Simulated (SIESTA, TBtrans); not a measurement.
# Green-function transport: two Fe(100) faces with their outer planes 2.6 Å apart, first of a series

How does the conductance change along a series of junctions, the first being two Fe(100) faces with their outer planes 2.6 Å apart? The current runs along the third cell vector; the first and last atoms are layers of the leads.

Calculated with SIESTA 5.4.2 and TBtrans 5.4.2; PBE, numerical atomic orbitals (DZP), PseudoDojo norm-conserving files converted to PSML; Green functions with half-infinite leads, in the first sound run; inputs show where later runs differ.

Most raw output is cut from this account.

## 1. The structure

The cell holds 16 atoms: 16 Fe. Its edges and angles: a = 2.830 Å, b = 2.830 Å, c = 23.825 Å, α = 90.0°, β = 90.0°, γ = 90.0°. Regions: left electrode layer, 6 atoms (6 Fe); scattering region, 4 atoms (4 Fe); right electrode layer, 6 atoms (6 Fe). The structure's axis is c.

Coordinates:

```cif
data_structure
_symmetry_space_group_name_H-M 'P 1'
_symmetry_Int_Tables_number 1
_cell_length_a 2.8300
_cell_length_b 2.8300
_cell_length_c 23.8250
_cell_angle_alpha 90.000
_cell_angle_beta 90.000
_cell_angle_gamma 90.000
_cell_volume 190.81
loop_
_atom_site_label
_atom_site_type_symbol
_atom_site_fract_x
_atom_site_fract_y
_atom_site_fract_z
_atom_site_occupancy
Fe1 Fe 0.00000 0.00000 0.02970 1
Fe2 Fe 0.50000 0.50000 0.08909 1
Fe3 Fe 0.00000 0.00000 0.14848 1
Fe4 Fe 0.50000 0.50000 0.20787 1
Fe5 Fe 0.00000 0.00000 0.26726 1
Fe6 Fe 0.50000 0.50000 0.32665 1
Fe7 Fe 0.00000 0.00000 0.38604 1
Fe8 Fe 0.50000 0.50000 0.44544 1
Fe9 Fe 0.00000 0.00000 0.55456 1
Fe10 Fe 0.50000 0.50000 0.61396 1
Fe11 Fe 0.00000 0.00000 0.67335 1
Fe12 Fe 0.50000 0.50000 0.73274 1
Fe13 Fe 0.00000 0.00000 0.79213 1
Fe14 Fe 0.50000 0.50000 0.85152 1
Fe15 Fe 0.00000 0.00000 0.91091 1
Fe16 Fe 0.50000 0.50000 0.97030 1
```

## 2. Bulk run of the lead

The half-infinite leads enter through self-energies, which come from the Hamiltonian of one bulk principal layer. This run also gives the lead's Fermi level, to which the junction is matched.

Contents of ELEC.fdf:

```
SystemLabel ELEC
NumberOfAtoms 6
NumberOfSpecies 1
%block ChemicalSpeciesLabel
  1 26 Fe
%endblock ChemicalSpeciesLabel
LatticeConstant 1.0 Ang
%block LatticeVectors
  2.830000 0.000000 0.000000
  0.000000 2.830000 0.000000
  0.000000 0.000000 8.490000
%endblock LatticeVectors
AtomicCoordinatesFormat Ang
%block AtomicCoordinatesAndAtomicSpecies
  0.000000 0.000000 0.707500 1
  1.415000 1.415000 2.122500 1
  0.000000 0.000000 3.537500 1
  1.415000 1.415000 4.952500 1
  0.000000 0.000000 6.367500 1
  1.415000 1.415000 7.782500 1
%endblock AtomicCoordinatesAndAtomicSpecies
%block DM.InitSpin
  1 2.50
  2 2.50
  3 2.50
  4 2.50
  5 2.50
  6 2.50
%endblock DM.InitSpin
XC.Functional GGA
XC.Authors PBE
PAO.BasisSize DZP
PAO.EnergyShift 0.01 Ry
PAO.SplitNorm 0.15
Mesh.Cutoff 300 Ry
ElectronicTemperature 300 K
Spin polarized
MaxSCFIterations 200
SCF.MustConverge true
SCF.DM.Tolerance 0.0001
SCF.H.Tolerance 0.001 eV
SCF.Mixer.Method Pulay
SCF.Mixer.Weight 0.05
SCF.Mixer.History 10
WriteMullikenPop 1
%block kgrid.MonkhorstPack
  10 0 0 0.0
  0 10 0 0.0
  0 0 12 0.0
%endblock kgrid.MonkhorstPack
Diag.ParallelOverK true
TS.HS.Save true
TS.DE.Save true
```

Run with:

```console
OMP_NUM_THREADS=1 mpirun -n 4 siesta ELEC.fdf > s0.lead.out
```

The job ended after 40 s (4 MPI ranks of Intel Xeon 6975P-C (Granite Rapids), shared host; peak memory 0.76 GiB).

Numbers from this step:

```yaml
free_energy: -20457.9843 eV
fermi_energy: -4.722 eV
orbitals: 114
largest_coupling_past_the_next_principal_layer: 0 eV
```

SIESTA lists orbital radii in bohr. The longest on the lead's atoms, 6.58 bohr, is 3.48 Å, so two such orbitals overlap up to 6.96 Å; the nearest atoms of layers two apart are 10.11 Å apart. The projectors of the pseudopotentials let the Hamiltonian reach a little farther than the overlap.

A principal layer may touch only the next one. The stored Hamiltonian has no element past the next layer.

## 3. Self-consistent junction, 0 V, case gap 2.6 Å

This step: PBE, numerical atomic orbitals (DZP), PseudoDojo norm-conserving files converted to PSML; periodic run of the junction (SIESTA 5.4.2).

The junction runs as a periodic cell, and its Hamiltonian is saved for the transmission.

Contents of DEV.fdf:

```
SystemLabel DEV
NumberOfAtoms 16
NumberOfSpecies 1
%block ChemicalSpeciesLabel
  1 26 Fe
%endblock ChemicalSpeciesLabel
LatticeConstant 1.0 Ang
%block LatticeVectors
  2.830000 0.000000 0.000000
  0.000000 2.830000 0.000000
  0.000000 0.000000 23.825000
%endblock LatticeVectors
AtomicCoordinatesFormat Ang
%block AtomicCoordinatesAndAtomicSpecies
  0.000000 0.000000 0.707500 1
  1.415000 1.415000 2.122500 1
  0.000000 0.000000 3.537500 1
  1.415000 1.415000 4.952500 1
  0.000000 0.000000 6.367500 1
  1.415000 1.415000 7.782500 1
  0.000000 0.000000 9.197500 1
  1.415000 1.415000 10.612500 1
  0.000000 0.000000 13.212500 1
  1.415000 1.415000 14.627500 1
  0.000000 0.000000 16.042500 1
  1.415000 1.415000 17.457500 1
  0.000000 0.000000 18.872500 1
  1.415000 1.415000 20.287500 1
  0.000000 0.000000 21.702500 1
  1.415000 1.415000 23.117500 1
%endblock AtomicCoordinatesAndAtomicSpecies
%block DM.InitSpin
  1 2.50
  2 2.50
  3 2.50
  4 2.50
  5 2.50
  6 2.50
  7 2.50
  8 2.50
  9 2.50
  10 2.50
  11 2.50
  12 2.50
  13 2.50
  14 2.50
  15 2.50
  16 2.50
%endblock DM.InitSpin
XC.Functional GGA
XC.Authors PBE
PAO.BasisSize DZP
PAO.EnergyShift 0.01 Ry
PAO.SplitNorm 0.15
Mesh.Cutoff 300 Ry
ElectronicTemperature 300 K
Spin polarized
MaxSCFIterations 200
SCF.MustConverge true
SCF.DM.Tolerance 0.0001
SCF.H.Tolerance 0.001 eV
SCF.Mixer.Method Pulay
SCF.Mixer.Weight 0.05
SCF.Mixer.History 10
WriteMullikenPop 1
%block kgrid.MonkhorstPack
  10 0 0 0.0
  0 10 0 0.0
  0 0 2 0.0
%endblock kgrid.MonkhorstPack
%block TS.Elecs
  Left
  Right
%endblock TS.Elecs
%block TS.Elec.Left
  HS ELEC.TSHS
  DM-init bulk
  chemical-potential Left
  semi-inf-direction -A3
  electrode-position 1
  bulk true
  Eta 0.0001 eV
  Out-of-core true
  tbt.Out-of-core false
%endblock TS.Elec.Left
%block TS.Elec.Right
  HS ELEC.TSHS
  DM-init bulk
  chemical-potential Right
  semi-inf-direction +A3
  electrode-position end -1
  bulk true
  Eta 0.0001 eV
  Out-of-core true
  tbt.Out-of-core false
%endblock TS.Elec.Right
%block TS.ChemPots
  Left
  Right
%endblock TS.ChemPots
%block TS.ChemPot.Left
  mu V/2
  contour.eq
    begin
      C-Left
      T-Left
    end
%endblock TS.ChemPot.Left
%block TS.Contour.C-Left
  part circle
  from -110.0 eV + V/2 to -10 kT + V/2
  points 40
  method g-legendre
%endblock TS.Contour.C-Left
%block TS.Contour.T-Left
  part tail
  from prev to inf
  points 10
  method g-fermi
%endblock TS.Contour.T-Left
%block TS.ChemPot.Right
  mu -V/2
  contour.eq
    begin
      C-Right
      T-Right
    end
%endblock TS.ChemPot.Right
%block TS.Contour.C-Right
  part circle
  from -110.0 eV - V/2 to -10 kT - V/2
  points 40
  method g-legendre
%endblock TS.Contour.C-Right
%block TS.Contour.T-Right
  part tail
  from prev to inf
  points 10
  method g-fermi
%endblock TS.Contour.T-Right
TS.Elecs.Neglect.Principal true
TS.Contours.Eq.Pole 2.5 eV
%block TS.Contours.nEq
  neq
%endblock TS.Contours.nEq
%block TS.Contour.nEq.neq
  part line
  from -|V|/2 - 5 kT to |V|/2 + 5 kT
  delta 0.02 eV
  method mid-rule
%endblock TS.Contour.nEq.neq
Diag.ParallelOverK true
SaveElectrostaticPotential true
DM.UseSaveDM true
SolutionMethod diagon
TS.HS.Save true
```

Run with:

```console
OMP_NUM_THREADS=1 mpirun -n 4 siesta DEV.fdf > s0.scf0.out
```

Wall time 3.5 min (4 MPI ranks); peak memory 0.96 GiB.

This step gave:

```yaml
free_energy: -54552.8738 eV
fermi_energy: -4.562 eV
orbitals: 304
```

Mulliken moment by atom:

```
atom  Mulliken moment (μB)
 Fe1                  2.20
 Fe2                  2.22
 Fe3                  2.23
 Fe4                  2.24
 Fe5                  2.29
 Fe6                  2.35
 Fe7                  2.40
 Fe8                  2.95
 Fe9                  2.95
Fe10                  2.40
Fe11                  2.35
Fe12                  2.29
Fe13                  2.24
Fe14                  2.23
Fe15                  2.22
Fe16                  2.20
```

This run is periodic; the leads' self-energies come in only at the next step. The largest force on an atom between the electrode layers is 1.3 eV/Å, so this geometry lies well off its minimum at this level.

## 4. Transmission at zero bias, case gap 2.6 Å

This step: PBE, numerical atomic orbitals (DZP), PseudoDojo norm-conserving files converted to PSML; Hamiltonian of the periodic cell between leads' self-energies (TBtrans 5.4.2).

With the Hamiltonian fixed, the transmission follows on an energy grid along the real axis; no further self-consistency is needed.

Contents of TBT.fdf:

```
TS.Voltage 0 eV
TBT.HS DEV.TSHS
%block TBT.k
  18 0 0 0.0
  0 18 0 0.0
  0 0 1 0.0
%endblock TBT.k
%block TBT.Contour.line
  from -1.02 eV to 1.02 eV
  delta 0.04 eV
  method mid-rule
%endblock TBT.Contour.line
TBT.T.Bulk true
TBT.DOS.Gf true
TBT.T.Eig 0
TBT.Elecs.Eta 0.0001 eV
%include DEV.fdf
```

Run with:

```console
OMP_NUM_THREADS=1 mpirun -n 4 tbtrans TBT.fdf > s0.tbt0.out
```

The job ended after 4.9 min (4 MPI ranks; peak memory 0.3 GiB).

Numbers from this step:

- transmission of spin up: 0.6839
- transmission of spin down: 0.2477
- open channels, spin up: 1.942
- open channels, spin down: 0.8695
- conductance: 0.4679 G₀
- conductance per area: 4.53e14 S/m²

Each spin. The transmission by energy, zero at the Fermi level:

```
energy (eV)     up    down
     -1.000  0.471   0.310
     -0.920  0.512   0.309
     -0.880  0.590   0.370
     -0.840  0.620   0.435
     -0.800  0.598   0.491
     -0.720  0.591   0.504
     -0.640  0.601   0.486
     -0.600  0.641   0.489
     -0.520  0.634   0.461
     -0.440  0.631   0.462
     -0.360  0.654   0.389
     -0.320  0.671   0.362
     -0.240  0.680   0.311
     -0.160  0.696   0.295
     -0.120  0.692   0.274
     -0.040  0.686   0.278
      0.000  0.684   0.248
      0.040  0.685   0.230
      0.120  0.687   0.157
      0.160  0.689   0.125
      0.240  0.710  0.0954
      0.320  0.733   0.107
      0.360  0.746   0.102
      0.440  0.757  0.0806
      0.520  0.789   0.123
      0.600  0.840   0.128
      0.640  0.840   0.135
      0.720  0.838   0.149
      0.800  0.838   0.169
      0.880  0.815   0.174
      0.920  0.833   0.193
      1.000  0.817   0.257
```

At the mean Fermi level; k in fractions of b1, b2. Transmission by k, spin up, the first 40 of 164 rows:

```
      k1       k2    weight         t
 -0.4444        0  0.006173       0.9
 -0.3889        0  0.006173    0.9367
 -0.3333        0  0.006173    0.9758
 -0.2778        0  0.006173    0.9981
 -0.2222        0  0.006173         1
 -0.1667        0  0.006173    0.9899
 -0.1111        0  0.006173    0.9782
-0.05556        0  0.006173    0.9756
       0        0  0.003086    0.9748
     0.5        0  0.003086  0.001752
 -0.4444  0.05556  0.006173     0.795
 -0.3889  0.05556  0.006173    0.9089
 -0.3333  0.05556  0.006173    0.9655
 -0.2778  0.05556  0.006173    0.9955
 -0.2222  0.05556  0.006173     1.001
 -0.1667  0.05556  0.006173    0.9944
 -0.1111  0.05556  0.006173    0.9813
-0.05556  0.05556  0.006173    0.9778
       0  0.05556  0.006173    0.9756
 0.05556  0.05556  0.006173    0.9778
  0.1111  0.05556  0.006173    0.9813
  0.1667  0.05556  0.006173    0.9944
  0.2222  0.05556  0.006173     1.001
  0.2778  0.05556  0.006173    0.9955
  0.3333  0.05556  0.006173    0.9655
  0.3889  0.05556  0.006173    0.9089
  0.4444  0.05556  0.006173     0.795
     0.5  0.05556  0.006173   3.24e-8
 -0.4444   0.1111  0.006173     0.684
 -0.3889   0.1111  0.006173    0.7871
 -0.3333   0.1111  0.006173    0.9141
 -0.2778   0.1111  0.006173    0.9819
 -0.2222   0.1111  0.006173     1.002
 -0.1667   0.1111  0.006173    0.9984
 -0.1111   0.1111  0.006173    0.9877
-0.05556   0.1111  0.006173    0.9813
       0   0.1111  0.006173    0.9782
 0.05556   0.1111  0.006173    0.9813
  0.1111   0.1111  0.006173    0.9877
  0.1667   0.1111  0.006173    0.9984
```

Mulliken DOS an atom, spin up over height of the atomic layer and energy from the Fermi level.

Ten even steps from '0' (0.12 states/eV) to '9' (1.62 states/eV), each cell a mean:
```
0000
0000
0000
0000
0000
0000
0000
0000
0000
0000
1001
2002
2002
3003
4004
4004
4114
5115
5115
6116
7227
9339
```
Columns: height of the atomic layer (Å) from 9.20 to 14.6 (not evenly spaced); rows upwards: energy from the Fermi level (eV) from -1 to 1.

At the mean Fermi level; k in fractions of b1, b2. Transmission by k, spin down, the first 40 of 164 rows:

```
      k1       k2    weight        t
 -0.4444        0  0.006173   0.7152
 -0.3889        0  0.006173  1.49e-4
 -0.3333        0  0.006173  0.01224
 -0.2778        0  0.006173   0.0304
 -0.2222        0  0.006173  0.03828
 -0.1667        0  0.006173  0.05352
 -0.1111        0  0.006173  0.08113
-0.05556        0  0.006173   0.1112
       0        0  0.003086   0.2798
     0.5        0  0.003086   0.9521
 -0.4444  0.05556  0.006173    1.408
 -0.3889  0.05556  0.006173   0.7465
 -0.3333  0.05556  0.006173  0.01153
 -0.2778  0.05556  0.006173   0.8071
 -0.2222  0.05556  0.006173   0.3215
 -0.1667  0.05556  0.006173  0.01357
 -0.1111  0.05556  0.006173   0.2092
-0.05556  0.05556  0.006173   0.1529
       0  0.05556  0.006173   0.1112
 0.05556  0.05556  0.006173   0.1529
  0.1111  0.05556  0.006173   0.2092
  0.1667  0.05556  0.006173  0.01357
  0.2222  0.05556  0.006173   0.3215
  0.2778  0.05556  0.006173   0.8071
  0.3333  0.05556  0.006173  0.01153
  0.3889  0.05556  0.006173   0.7465
  0.4444  0.05556  0.006173    1.408
     0.5  0.05556  0.006173   0.9969
 -0.4444   0.1111  0.006173  4.28e-7
 -0.3889   0.1111  0.006173   0.4789
 -0.3333   0.1111  0.006173   0.8659
 -0.2778   0.1111  0.006173    0.973
 -0.2222   0.1111  0.006173   0.6937
 -0.1667   0.1111  0.006173   0.1111
 -0.1111   0.1111  0.006173   0.1497
-0.05556   0.1111  0.006173   0.2092
       0   0.1111  0.006173  0.08113
 0.05556   0.1111  0.006173   0.2092
  0.1111   0.1111  0.006173   0.1497
  0.1667   0.1111  0.006173   0.1111
```

Mulliken DOS an atom, spin down over height of the atomic layer and energy from the Fermi level.

Ten even steps from '0' (0.15 states/eV) to '9' (1.98 states/eV), each cell a mean:
```
1221
0220
0110
0110
0110
0220
0440
0110
0110
0220
3993
1551
1221
1111
2222
2222
3223
3223
3333
4334
4334
4334
```
Columns: height of the atomic layer (Å) from 9.20 to 14.6 (not evenly spaced); rows upwards: energy from the Fermi level (eV) from -1 to 1.

Each spin. Open channels of the lead against energy, zero at the Fermi level:

```
energy (eV)     up   down
     -1.000   2.67   2.23
     -0.920   2.83   2.31
     -0.880   2.70   2.38
     -0.800   2.56   2.68
     -0.720   2.35   2.63
     -0.640   2.35   2.51
     -0.600   2.30   2.44
     -0.520   2.32   2.23
     -0.440   2.16   1.94
     -0.360   2.26   1.73
     -0.320   2.18   1.57
     -0.240   2.21   1.15
     -0.160   2.18   1.09
     -0.120   2.10  0.980
     -0.040   2.05  0.870
      0.000   1.94  0.870
      0.040   1.86  0.845
      0.120   1.56  0.808
      0.160   1.43  0.808
      0.240   1.21  0.783
      0.320   1.07  0.796
      0.360  0.978  0.820
      0.440  0.978  0.882
      0.520   1.05  0.814
      0.600   1.10   1.01
      0.640   1.10   1.07
      0.720   1.10   1.16
      0.800   1.10   1.23
      0.880   1.11   1.57
      0.920   1.13   1.59
      1.000   1.13   1.90
```

Each spin; device region. The density of states by energy, zero at the Fermi level; read off at these points; values in states/eV:

```
energy (eV)     up  down
     -1.000   3.97  3.68
     -0.960   5.12  4.12
     -0.920   3.69  3.26
     -0.800   3.01  3.65
     -0.720   2.67  3.25
     -0.600   2.46  2.97
     -0.520   2.26  2.68
     -0.440   2.08  2.76
     -0.320   2.09  2.23
     -0.240   1.78  1.62
     -0.160   1.57  1.89
     -0.040   1.19  3.40
      0.000   1.06  3.30
      0.040  0.954  6.87
      0.160  0.640  1.50
      0.240  0.608  1.18
      0.320  0.583  1.53
      0.440  0.547  1.17
      0.520  0.552  1.41
      0.600  0.583  1.09
      0.720  0.551  1.17
      0.800  0.576  1.23
      0.880  0.980  2.02
      0.920  0.578  1.80
      1.000   1.32  2.32
```

The conductance is 0.468 G0. By hand: With G0 = 2e²/h = 77.48 µS, G = 0.468 × 77.48 µS = 36.2 µS, a resistance of 27.6 kΩ a cell. Per area that is a resistance of 0.00221 Ω µm².

## 5. The junction at zero bias, case gap 3.1 Å

This step: PBE, numerical atomic orbitals (DZP), PseudoDojo norm-conserving files converted to PSML; periodic run of the junction (SIESTA 5.4.2).

Changed here: gap 3.1 Å.

Edit DEV.fdf of step 3 so:

```diff
@@ -10,3 +10,3 @@
   0.000000 2.830000 0.000000
-  0.000000 0.000000 23.825000
+  0.000000 0.000000 24.325000
 %endblock LatticeVectors
@@ -22,10 +22,10 @@
   1.415000 1.415000 10.612500 1
-  0.000000 0.000000 13.212500 1
-  1.415000 1.415000 14.627500 1
-  0.000000 0.000000 16.042500 1
-  1.415000 1.415000 17.457500 1
-  0.000000 0.000000 18.872500 1
-  1.415000 1.415000 20.287500 1
-  0.000000 0.000000 21.702500 1
-  1.415000 1.415000 23.117500 1
+  0.000000 0.000000 13.712500 1
+  1.415000 1.415000 15.127500 1
+  0.000000 0.000000 16.542500 1
+  1.415000 1.415000 17.957500 1
+  0.000000 0.000000 19.372500 1
+  1.415000 1.415000 20.787500 1
+  0.000000 0.000000 22.202500 1
+  1.415000 1.415000 23.617500 1
 %endblock AtomicCoordinatesAndAtomicSpecies
```

Run with:

```console
OMP_NUM_THREADS=1 mpirun -n 4 siesta DEV.fdf > s1.scf0.out
```

It took 2.6 min on 4 MPI ranks; peak memory 0.96 GiB.

Mulliken moment by atom:

```
atom  Mulliken moment (μB)
 Fe1                  2.20
 Fe2                  2.22
 Fe3                  2.23
 Fe4                  2.24
 Fe5                  2.29
 Fe6                  2.37
 Fe7                  2.37
 Fe8                  3.07
 Fe9                  3.07
Fe10                  2.37
Fe11                  2.37
Fe12                  2.29
Fe13                  2.24
Fe14                  2.23
Fe15                  2.22
Fe16                  2.20
```

## 6. Transmission at zero bias, case gap 3.1 Å

This step: PBE, numerical atomic orbitals (DZP), PseudoDojo norm-conserving files converted to PSML; Hamiltonian of the periodic cell between leads' self-energies (TBtrans 5.4.2).

TBT.fdf is that of step 4.

Run with:

```console
OMP_NUM_THREADS=1 mpirun -n 4 tbtrans TBT.fdf > s1.tbt0.out
```

Wall time 4.9 min (4 MPI ranks); peak memory 0.3 GiB.

Each spin. The transmission by energy, zero at the Fermi level:

```
energy (eV)     up    down
     -1.000  0.343   0.265
     -0.920  0.330   0.267
     -0.880  0.382   0.285
     -0.800  0.412   0.399
     -0.720  0.446   0.400
     -0.640  0.449   0.394
     -0.600  0.481   0.393
     -0.520  0.479   0.362
     -0.440  0.486   0.382
     -0.360  0.511   0.316
     -0.320  0.526   0.289
     -0.240  0.575   0.260
     -0.160  0.557   0.223
     -0.120  0.556   0.200
     -0.040  0.558   0.157
      0.000  0.560   0.151
      0.040  0.564   0.142
      0.120  0.571   0.140
      0.160  0.576   0.117
      0.240  0.593  0.0440
      0.320  0.620  0.0520
      0.360  0.644  0.0466
      0.440  0.646  0.0739
      0.520  0.669  0.0733
      0.600  0.697  0.0904
      0.640  0.700   0.101
      0.720  0.705  0.0897
      0.800  0.710  0.0875
      0.880  0.699   0.122
      0.920  0.707   0.135
      1.000  0.715   0.116
```

The conductance is 0.357 G0, 24 % under that of the case gap 2.6 Å. Per area that is a resistance of 0.00290 Ω µm².

## 7. The junction at zero bias, case gap 3.6 Å

This step: PBE, numerical atomic orbitals (DZP), PseudoDojo norm-conserving files converted to PSML; periodic run of the junction (SIESTA 5.4.2).

Changed here: gap 3.6 Å.

Edit DEV.fdf of step 5 so:

```diff
@@ -10,3 +10,3 @@
   0.000000 2.830000 0.000000
-  0.000000 0.000000 24.325000
+  0.000000 0.000000 24.825000
 %endblock LatticeVectors
@@ -22,10 +22,10 @@
   1.415000 1.415000 10.612500 1
-  0.000000 0.000000 13.712500 1
-  1.415000 1.415000 15.127500 1
-  0.000000 0.000000 16.542500 1
-  1.415000 1.415000 17.957500 1
-  0.000000 0.000000 19.372500 1
-  1.415000 1.415000 20.787500 1
-  0.000000 0.000000 22.202500 1
-  1.415000 1.415000 23.617500 1
+  0.000000 0.000000 14.212500 1
+  1.415000 1.415000 15.627500 1
+  0.000000 0.000000 17.042500 1
+  1.415000 1.415000 18.457500 1
+  0.000000 0.000000 19.872500 1
+  1.415000 1.415000 21.287500 1
+  0.000000 0.000000 22.702500 1
+  1.415000 1.415000 24.117500 1
 %endblock AtomicCoordinatesAndAtomicSpecies
```

Run with:

```console
OMP_NUM_THREADS=1 mpirun -n 4 siesta DEV.fdf > s2.scf0.out
```

Run time: 2.6 min. Hardware: 4 MPI ranks; peak memory 0.97 GiB.

Mulliken moment by atom:

```
atom  Mulliken moment (μB)
 Fe1                  2.20
 Fe2                  2.22
 Fe3                  2.23
 Fe4                  2.25
 Fe5                  2.29
 Fe6                  2.38
 Fe7                  2.36
 Fe8                  3.12
 Fe9                  3.12
Fe10                  2.36
Fe11                  2.38
Fe12                  2.29
Fe13                  2.25
Fe14                  2.23
Fe15                  2.22
Fe16                  2.20
```

(Continued in part 2 of 2.)

[Logs are printed without paths, hosts, clocks, repeated set-up lines and the standing remarks that a program may print on its own settings, such as how far it seeks lower states.]

[Hosts, paths, dates, database ids (printed as entryN), source tags and the programs' standing remarks are cut or masked in the printed files.]
